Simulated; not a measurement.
# From PBEsol to G0W0: MoSi2N4/MoSi2N4 (MoSi2N4 type multilayer)

Wanted: the gap of MoSi2N4/MoSi2N4 (MoSi2N4 type multilayer) with a many-body correction, and the time that it takes.

Program: an electronic-structure code. Level of theory: PBEsol, then G0W0 on it, plane waves, PAW. Results are calculated unless marked as measured.

## 1. The structure

The cell holds 14 atoms: 2 Mo, 8 N and 4 Si. Its edges and angles: a = 2.910 Å, b = 2.910 Å, c = 61.400 Å, α = 90.0°, β = 90.0°, γ = 120.0°. Regions: layer 1 (MoSi2N4), 7 atoms (1 Mo, 4 N and 2 Si); layer 2 (MoSi2N4), 7 atoms (1 Mo, 4 N and 2 Si). Vacuum lies along c.

As a file:

```cif
data_structure
_symmetry_space_group_name_H-M 'P 1'
_symmetry_Int_Tables_number 1
_cell_length_a 2.9100
_cell_length_b 2.9100
_cell_length_c 61.4000
_cell_angle_alpha 90.000
_cell_angle_beta 90.000
_cell_angle_gamma 120.000
_cell_volume 450.28
loop_
_atom_site_label
_atom_site_type_symbol
_atom_site_fract_x
_atom_site_fract_y
_atom_site_fract_z
_atom_site_occupancy
Mo1 Mo 0.00000 0.00000 0.41775 1
N2 N 0.33333 0.66667 0.43811 1
N3 N 0.33333 0.66667 0.39739 1
Si4 Si 0.33333 0.66667 0.46661 1
Si5 Si 0.33333 0.66667 0.36889 1
N6 N 0.66667 0.33333 0.47476 1
N7 N 0.66667 0.33333 0.36075 1
Mo8 Mo 0.00000 0.00000 0.58225 1
N9 N 0.66667 0.33333 0.60261 1
N10 N 0.66667 0.33333 0.56189 1
Si11 Si 0.66667 0.33333 0.63111 1
Si12 Si 0.66667 0.33333 0.53339 1
N13 N 0.33333 0.66667 0.63925 1
N14 N 0.33333 0.66667 0.52524 1
```

The start is a generated structure, not a measured one. At the settings of the band run the largest force is still 0.09 eV/Å. The default PAW set here is soft_2. Its files were made with PBE. The Coulomb interaction is cut off across the vacuum.

## 2. Relaxing the structure

The structure is relaxed first.

This step: DFT, PBEsol-D3(BJ), plane waves, PAW.

Input file input.yaml:

```yaml
crystal:
  lattice:
    - [2.91, 0.0, 0.0]
    - [-1.455, 2.520133925, 0.0]
    - [0.0, 0.0, 61.4]
  atoms:
    - { symbol: Mo, position: [0.0, 0.0, 0.417752443] }
    - { symbol: "N", position: [0.3333333333, 0.6666666667, 0.4381107492] }
    - { symbol: "N", position: [0.3333333333, 0.6666666667, 0.3973941368] }
    - { symbol: Si, position: [0.3333333333, 0.6666666667, 0.4666123779] }
    - { symbol: Si, position: [0.3333333333, 0.6666666667, 0.3688925081] }
    - { symbol: "N", position: [0.6666666667, 0.3333333333, 0.4747557003] }
    - { symbol: "N", position: [0.6666666667, 0.3333333333, 0.3607491857] }
    - { symbol: Mo, position: [0.0, 0.0, 0.582247557] }
    - { symbol: "N", position: [0.6666666667, 0.3333333333, 0.6026058632] }
    - { symbol: "N", position: [0.6666666667, 0.3333333333, 0.5618892508] }
    - { symbol: Si, position: [0.6666666667, 0.3333333333, 0.6311074919] }
    - { symbol: Si, position: [0.6666666667, 0.3333333333, 0.5333876221] }
    - { symbol: "N", position: [0.3333333333, 0.6666666667, 0.6392508143] }
    - { symbol: "N", position: [0.3333333333, 0.6666666667, 0.5252442997] }
  periodic: [true, true, false]
kpoints:
  mp_grid: { grid: [9, 9, 1] }
hamiltonian:
  xc: pbesol
  dispersion: d3bj
scf:
  occupations: { method: fermi_dirac, width: 0.02 }
relax:
  f_tol: 0.01
  max_steps: 100
  cell: {}
output:
  write_density: true
  write_potential: true
  elf: true
  volumetric_format: npy
```

Run with:

```bash
> dft run input.yaml --threads 4 --pin off --max-ram 17510MiB --backend cpu --events-out ev --progress --plain --runs-dir out
```

Numbers of over 12 decimals in the logs are rounded to 6 here.

The log of the run:

```text
Engine: dft, aarch64-unknown-linux-gnu
Pseudopotentials: kind: paw
Pseudopotential: Mo, paw, valence charge 14, recommended cutoff 420 eV (normal), Mo.paw
Pseudopotential: N, paw, valence charge 5, recommended cutoff 420 eV (normal), N.paw
Pseudopotential: Si, paw, valence charge 4, recommended cutoff 420 eV (normal), Si.paw
Functional definition: PBEsol
  exchange = pbesol_x
  correlation = pbesol_c
Crystal: 14 atoms, lattice volume = 450.282 Å³
Basis set: ecut = 420 eV, 8761 PW (Γ), exchange–correlation on 40×40×864 points (8 copies of the dense FFT grid, shifted against one another)
Bands: 56, of which v1, the nominal top of the filled ones, is band 42 counted from 1 (41 counted from 0)
Symmetry: 12 space group operations
Space group: P-3m1 (ITA 164), of the structure as read, at distance tolerance 7.7e-5 Å
k-points: 12 of 81
Non-local potential: Mo, projectors of the file, l = 0: 3, l = 1: 2, l = 2: 2, l = 3: 1
Non-local potential: N, projectors of the file, l = 0: 2, l = 1: 2, l = 2: 1
Non-local potential: Si, projectors of the file, l = 0: 2, l = 1: 2, l = 2: 2
PAW form: soft (Blöchl's): semilocal exchange-correlation on the pseudo side does not see the compensation charge
PAW frozen core: Mo, regenerated for the run's functional, and the local potential with it (the file was generated under x = pbe(κ = 0.804, μ = 0.219515), c = pbe(β = 0.066725))
PAW frozen core: N, regenerated for the run's functional, and the local potential with it (the file was generated under x = pbe(κ = 0.804, μ = 0.219515), c = pbe(β = 0.066725))
PAW frozen core: Si, regenerated for the run's functional, and the local potential with it (the file was generated under x = pbe(κ = 0.804, μ = 0.219515), c = pbe(β = 0.066725))
PAW one-centre angular grid: Mo, 590 points (default); XC on 64 Gauss nodes
PAW one-centre angular grid: N, 110 points (default); XC on 64 Gauss nodes
PAW one-centre angular grid: Si, 110 points (default); XC on 64 Gauss nodes
Initial density: superposition of atomic densities (neutral atoms: chi_scale 0, normalization atom), corrected by the library's trained network
Initial wavefunctions: pseudopotential atomic-orbital guess
Functional: x = pbesol(κ = 0.804, μ = 0.123457), c = pbesol(β = 0.046)
SCF iter   1: F=—  HF=-15326.883709 eV  |F-HF|=—  |Δ(HF+E_count)|=         —  Δρ=7.41e-3  dr2=2.15e-1  ethr=1.77e-3  ⟨swp⟩=14.2  Hψ=5215  notcnv=0  defer=11
preconditioner: auto → Resta (q_TF=auto, 2.062 Å⁻¹)  ε∞=2.5  [insulator: Δε(μ)=1.726 eV  Ē_g=11.650 eV  σ=0.020 eV  W_gap=1.00  n_scr=40 (ndim 8)  ℏωp=14.4 eV  f_vac=0.669  D(μ)=0.00/eV (n_scr^D=0)  ε∞_Penn≈2.5  vacuum switching on, ρ_ref=9.8e-3 e/Å³]
SCF iter   2: F=—  HF=-15326.842860 eV  |F-HF|=—  |Δ(HF+E_count)|=   4.08e-2  Δρ=2.94e-3  dr2=5.75e-2  ethr=2.56e-4  ⟨swp⟩=3.2  Hψ=1635  notcnv=0  defer=88
SCF iter   3: F=—  HF=-15326.839540 eV  |F-HF|=—  |Δ(HF+E_count)|=   3.32e-3  Δρ=1.75e-3  dr2=2.01e-2  ethr=6.84e-5  ⟨swp⟩=3.5  Hψ=1314  notcnv=0  defer=88
SCF iter   4: F=—  HF=-15326.838632 eV  |F-HF|=—  |Δ(HF+E_count)|=   9.08e-4  Δρ=9.84e-4  dr2=3.57e-3  ethr=2.39e-5  ⟨swp⟩=2.8  Hψ=1016  notcnv=0  defer=88
SCF iter   5: F=—  HF=-15326.839426 eV  |F-HF|=—  |Δ(HF+E_count)|=   7.94e-4  Δρ=4.49e-4  dr2=2.68e-3  ethr=4.25e-6  ⟨swp⟩=3.1  Hψ=1327  notcnv=0  defer=88
SCF iter   6: F=—  HF=-15326.839259 eV  |F-HF|=—  |Δ(HF+E_count)|=   1.66e-4  Δρ=9.45e-5  dr2=8.04e-5  ethr=3.19e-6  ⟨swp⟩=2.6  Hψ=831  notcnv=0  defer=88
SCF iter   7: F=—  HF=-15326.839601 eV  |F-HF|=—  |Δ(HF+E_count)|=   3.42e-4  Δρ=6.32e-5  dr2=1.85e-5  ethr=9.57e-8  ⟨swp⟩=3.3  Hψ=1566  notcnv=0  defer=88
SCF iter   8: F=—  HF=-15326.839600 eV  |F-HF|=—  |Δ(HF+E_count)|=   9.80e-7  Δρ=1.99e-5  dr2=3.57e-6  ethr=2.20e-8  ⟨swp⟩=3.0  Hψ=1257  notcnv=0  defer=88
SCF iter   9: F=—  HF=-15326.839601 eV  |F-HF|=—  |Δ(HF+E_count)|=   1.42e-7  Δρ=5.30e-6  dr2=1.27e-7  ethr=4.26e-9  ⟨swp⟩=3.2  Hψ=1252  notcnv=0  defer=88
SCF iter  10: F=-15326.839601 eV  HF=-15326.839601 eV  |F-HF|=5.67e-9  |Δ(HF+E_count)|=   5.47e-8  Δρ=1.69e-6  dr2=1.65e-8  ethr=1.19e-10  ⟨swp⟩=15.9  Hψ=7016  notcnv=0
SCF 1 converged in 10 iterations: F = -15326.839601 eV  dr2 = 1.65e-8
  greatest PAW one-centre occupation: 0.999 electrons in one spin orbital (limit 2), on the Mo atom at site 7 (counted from 0), in its partial waves of l = 0
relax step   1: F+E_penalty+E_count = -15326.83960065 eV  Δ(F+E_penalty+E_count) = +0.000e0 eV  max|allowed force component| = 3.483e-1 eV/Å  Δτ_max = 0.0000 Å  P = -17.928 N/m  Ω = 450.282 Å³  fix = [c, alpha, beta]  reactions: c +0.000 N/m  (10 SCF iters, dr2 threshold 1.00e-7 eV, accepted)
[... from here on, the SCF cycles and remarks between the steps are left out ...]
relax step   2: F+E_penalty+E_count = -15326.99441518 eV  Δ(F+E_penalty+E_count) = -1.548e-1 eV  max|allowed force component| = 2.571e-1 eV/Å  Δτ_max = 0.1946 Å  P = -4.287 N/m  Ω = 442.829 Å³  energy of the carried Pulay correction = +7.525e-3 eV  fix = [c, alpha, beta]  reactions: c -0.000 N/m  (9 SCF iters, dr2 threshold 1.40e-6 eV, accepted)
[...]
relax step   6: F+E_penalty+E_count = -15327.01344402 eV  Δ(F+E_penalty+E_count) = +4.873e-6 eV  max|allowed force component| = 1.714e-3 eV/Å  Δτ_max = 0.0032 Å  P = -0.000 N/m  Ω = 440.933 Å³  energy of the carried Pulay correction = +9.460e-3 eV  fix = [c, alpha, beta]  reactions: c -0.000 N/m  (7 SCF iters, dr2 threshold 1.01e-7 eV, accepted)
relax step   7: F+E_penalty+E_count = -15327.00503683 eV  Δ(F+E_penalty+E_count) = +8.407e-3 eV  max|allowed force component| = 1.584e-3 eV/Å  Δτ_max = 0.0000 Å  P = -0.246 N/m  Ω = 440.933 Å³  fix = [c, alpha, beta]  reactions: c -0.000 N/m  stress off target by 2.46e-1 N/m on what of the cell is left free  SCF on the basis re-selected at this cell (its energy is not comparable with the rows above)  (8 SCF iters)
relax step   8: F+E_penalty+E_count = -15327.00520353 eV  Δ(F+E_penalty+E_count) = -1.667e-4 eV  max|allowed force component| = 1.707e-4 eV/Å  Δτ_max = 0.0009 Å  P = -0.003 N/m  Ω = 440.788 Å³  energy of the carried Pulay correction = +1.463e-4 eV  fix = [c, alpha, beta]  reactions: c -0.000 N/m  (6 SCF iters, dr2 threshold 2.06e-8 eV, accepted)
relax step   9: F+E_penalty+E_count = -15327.00499263 eV  Δ(F+E_penalty+E_count) = +2.109e-4 eV  max|allowed force component| = 1.775e-4 eV/Å  Δτ_max = 0.0000 Å  P = -0.006 N/m  Ω = 440.788 Å³  fix = [c, alpha, beta]  reactions: c -0.000 N/m  stress off target by 5.97e-3 N/m on what of the cell is left free  SCF on the basis re-selected at this cell (its energy is not comparable with the rows above)  (7 SCF iters)
basis re-selected at this cell: Δ(F+E_penalty+E_count) = +2.109e-4 eV, ΔP = -0.003 N/m vs the last step (what re-selecting the basis moved, of the pressure what is left beyond the Pulay correction that the steps carried, after the strain that the cell walked since its last selection, with what the two solves' SCF thresholds leave and, on support functions, any second-order correction that the steps lacked; it is no m [...]
WARN: The output density's exchange-correlation potential varies sharply where the density is thin. Do not read a vacuum level from v_tot or v_xc, or from such a field of the output density. On a cell that repeats whose density bears no net charge and no dipole along the vacuum's axis use v_es (v_loc + v_h of the components); under efield.dipole_correction with no amplitude use v_es + v_field, which holds any externa [...]
SCF converged after 7 iterations
Free energy (F): -15327.004993 eV
Harris-Foulkes:  -15327.004993 eV  (|F-HF|=4.64e-10)
Internal energy: -15327.004993 eV  (E = F + TS)
E sigma→0 (E₀):  -15327.004993 eV
Fermi energy:    -4.497585 eV
--- Per-component energies (eV) ---
  E_band       = -1638.753342
  E_kinetic    = 2133.407200
  E_local      = -825466.804606  (includes V_loc(G=0)·N_el)
  E_nonlocal   = 749.654196
  E_hartree    = 411334.826446
  E_xc         = -1072.610733
  E_vxc        = -1269.489681  (∫ρ·V_xc dr)
  E_paw        = -9265.060668  (= ΣΔE_a)
  E_vpaw       = -455.174235  (= ΣTr[D̂ρ^β])
  E_aug_tail   = 0.000948  (compensation charges beyond the density's cutoff)
  E_ewald      = 406262.050349
  E_disp       = -3.237756  (pairwise vdW)
  E_core_change = 0.769632  (= ΣΔE_core)
  E_smearing   = -0.000000  (= −TS)
  E_closure    = -0.000000  (closes the sum)
  Σ components = -15327.004993   (vs F -15327.004993, Δ=0.00e0)
--- Forces (eV/Å), atoms counted from 1 ---
  atom   1  Mo    -0.00000000    -0.00000000     0.00017748
  atom   2  N      0.00000000    -0.00000000     0.00004979
  atom   3  N      0.00000000    -0.00000000    -0.00006847
  atom   4  Si     0.00000000    -0.00000000     0.00012478
  atom   5  Si     0.00000000    -0.00000000     0.00003060
  atom   6  N     -0.00000000     0.00000000     0.00007479
  atom   7  N     -0.00000000     0.00000000     0.00014088
  atom   8  Mo     0.00000000     0.00000000    -0.00017748
  atom   9  N      0.00000000     0.00000000     0.00006847
  atom  10  N      0.00000000     0.00000000    -0.00004979
  atom  11  Si     0.00000000     0.00000000    -0.00003060
  atom  12  Si     0.00000000     0.00000000    -0.00012478
  atom  13  N     -0.00000000    -0.00000000    -0.00014088
  atom  14  N      0.00000000    -0.00000000    -0.00007479
  max |Σ_I F_I| component: 1.85e-17 eV/Å
--- 2D stress c σ (N/m, compression-positive) ---
       -0.005973       0.000000      -0.000000
        0.000000      -0.005973      -0.000000
       -0.000000      -0.000000      -0.000000
  P = ½ c Tr σ = -0.0060 N/m
--- Band table (eV; the first three rows and the last of 12) ---
  k-point 0: bands = [... 38 lower, -8.0150, -7.3613, -5.4450, -5.3225, -2.5575, -2.5575, -2.5563, -2.5563, ... 10 higher]
  k-point 1: bands = [... 38 lower, -7.6962, -7.3303, -5.6958, -5.6434, -2.7540, -2.6731, -2.6016, -2.6012, ... 10 higher]
  k-point 2: bands = [... 38 lower, -7.8523, -7.4520, -6.4376, -6.4165, -2.6835, -2.6606, -2.6586, -2.5783, ... 10 higher]
  k-point 11: bands = [... 38 lower, -7.7411, -7.7411, -5.7880, -5.7880, -3.6450, -3.6450, -1.2095, -1.2095, ... 10 higher]
  ° read free of the cell's end (the report's vacuum.weakly_bound_levels)
--- Relaxed structure (7 steps of the walk, 7 accepted, 2 SCFs on fresh bases) ---
  F+E_penalty+E_count = -15327.00499263 eV   max|allowed force component| = 1.775e-4 eV/Å   (the final SCF, on the basis selected at the relaxed cell)
  cell:  # Å, volume = 440.7882 Å³
    - [2.879158, 0.0, 0]
    - [-1.439579, 2.493424, 0]
    - [0, 0, 61.4]
  atoms:
    - { symbol: Mo, position: [0, 0, 0.421683] }
    - { symbol: N, position: [0.333333, 0.666667, 0.441757] }
    - { symbol: N, position: [0.333333, 0.666667, 0.401593] }
    - { symbol: Si, position: [0.333333, 0.666667, 0.469991] }
    - { symbol: Si, position: [0.333333, 0.666667, 0.373333] }
    - { symbol: N, position: [0.666667, 0.333333, 0.478146] }
    - { symbol: N, position: [0.666667, 0.333333, 0.365006] }
    - { symbol: Mo, position: [0, 0, 0.578317] }
    - { symbol: N, position: [0.666667, 0.333333, 0.598407] }
    - { symbol: N, position: [0.666667, 0.333333, 0.558243] }
    - { symbol: Si, position: [0.666667, 0.333333, 0.626667] }
    - { symbol: Si, position: [0.666667, 0.333333, 0.530009] }
    - { symbol: N, position: [0.333333, 0.666667, 0.634994] }
    - { symbol: N, position: [0.333333, 0.666667, 0.521854] }
```

It took 73 s on 4 threads of Arm Neoverse V1, shared host; peak memory 1.2 GiB; 4.6 min of CPU time.

The steps of the relaxation:

| step | energy less that of the first step (eV) | largest force component (eV/Å) | volume (Å³) |
| --- | --- | --- | --- |
| 1 | 0.0000 | 0.3483 | 450.28 |
| 2 | -0.1548 | 0.2571 | 442.83 |
| 3 | -0.1693 | 0.1976 | 440.16 |
| 4 | -0.1736 | 0.0778 | 440.71 |
| 5 | -0.1738 | 0.0402 | 440.85 |
| 6 | -0.1738 | 0.0017 | 440.93 |
| 7* | -0.1654 | 0.0016 | 440.93 |
| 8 | -0.1656 | 0.0002 | 440.79 |
| 9* | -0.1654 | 0.0002 | 440.79 |

Relaxation steps marked * repeat the geometry before them on a plane-wave basis chosen anew for their cell, so energy and pressure can jump there.

Forces are held to the 12 operations that the run works with; a distortion that breaks them can't arise in this run.

| cell as run | before | after | change |
| --- | --- | --- | --- |
| a (Å) | 2.910 | 2.879 | -1.1 % |
| b (Å) | 2.910 | 2.879 | -1.1 % |

The atoms that moved most (Å, along periodic axes as changes of fractional coordinates times the final cell, across vacuum about the mean position):

| atom | dx | dy | dz | length |
| --- | --- | --- | --- | --- |
| Si11 | 0.000 | 0.000 | -0.273 | 0.273 |
| Si5 | 0.000 | 0.000 | 0.273 | 0.273 |
| N13 | 0.000 | 0.000 | -0.261 | 0.261 |
| N7 | 0.000 | 0.000 | 0.261 | 0.261 |
| N3 | 0.000 | 0.000 | 0.258 | 0.258 |
| N9 | 0.000 | 0.000 | -0.258 | 0.258 |
| Mo1 | 0.000 | 0.000 | 0.241 | 0.241 |
| Mo8 | 0.000 | 0.000 | -0.241 | 0.241 |

The relaxed structure:

```xyz
14
Lattice="2.8792 0.0000 0.0000 -1.4396 2.4934 0.0000 0.0000 0.0000 61.4000" Properties=species:S:1:pos:R:3
Mo    0.0000    0.0000   25.8914
N     0.0000    1.6623   27.1239
N     0.0000    1.6623   24.6578
Si    0.0000    1.6623   28.8574
Si    0.0000    1.6623   22.9226
N     1.4396    0.8311   29.3581
N     1.4396    0.8311   22.4114
Mo    0.0000    0.0000   35.5086
N     1.4396    0.8311   36.7422
N     1.4396    0.8311   34.2761
Si    1.4396    0.8311   38.4774
Si    1.4396    0.8311   32.5426
N     0.0000    1.6623   38.9886
N     0.0000    1.6623   32.0419
```

The program's warnings for this run: xc potential rough in thin density.

(Part 1 of 3 ends here.)

[Paths, hosts, dates, memory and timing lines, banners, echoed tables and standing remarks are left out of the program output.]

[Logs are printed without paths, hosts, clocks, repeated set-up lines and the standing remarks that a program may print on its own settings, such as how far it seeks lower states.]

[Runs of the session that timed out or met a known fault of the program may be left out.]

[Cells called generated may have been cut or substituted from an entry of the Crystallography Open Database or the Materials Project.]

[Hosts, paths, dates, database ids (printed as entryN), source tags and the programs' standing remarks are cut or masked in the printed files.]
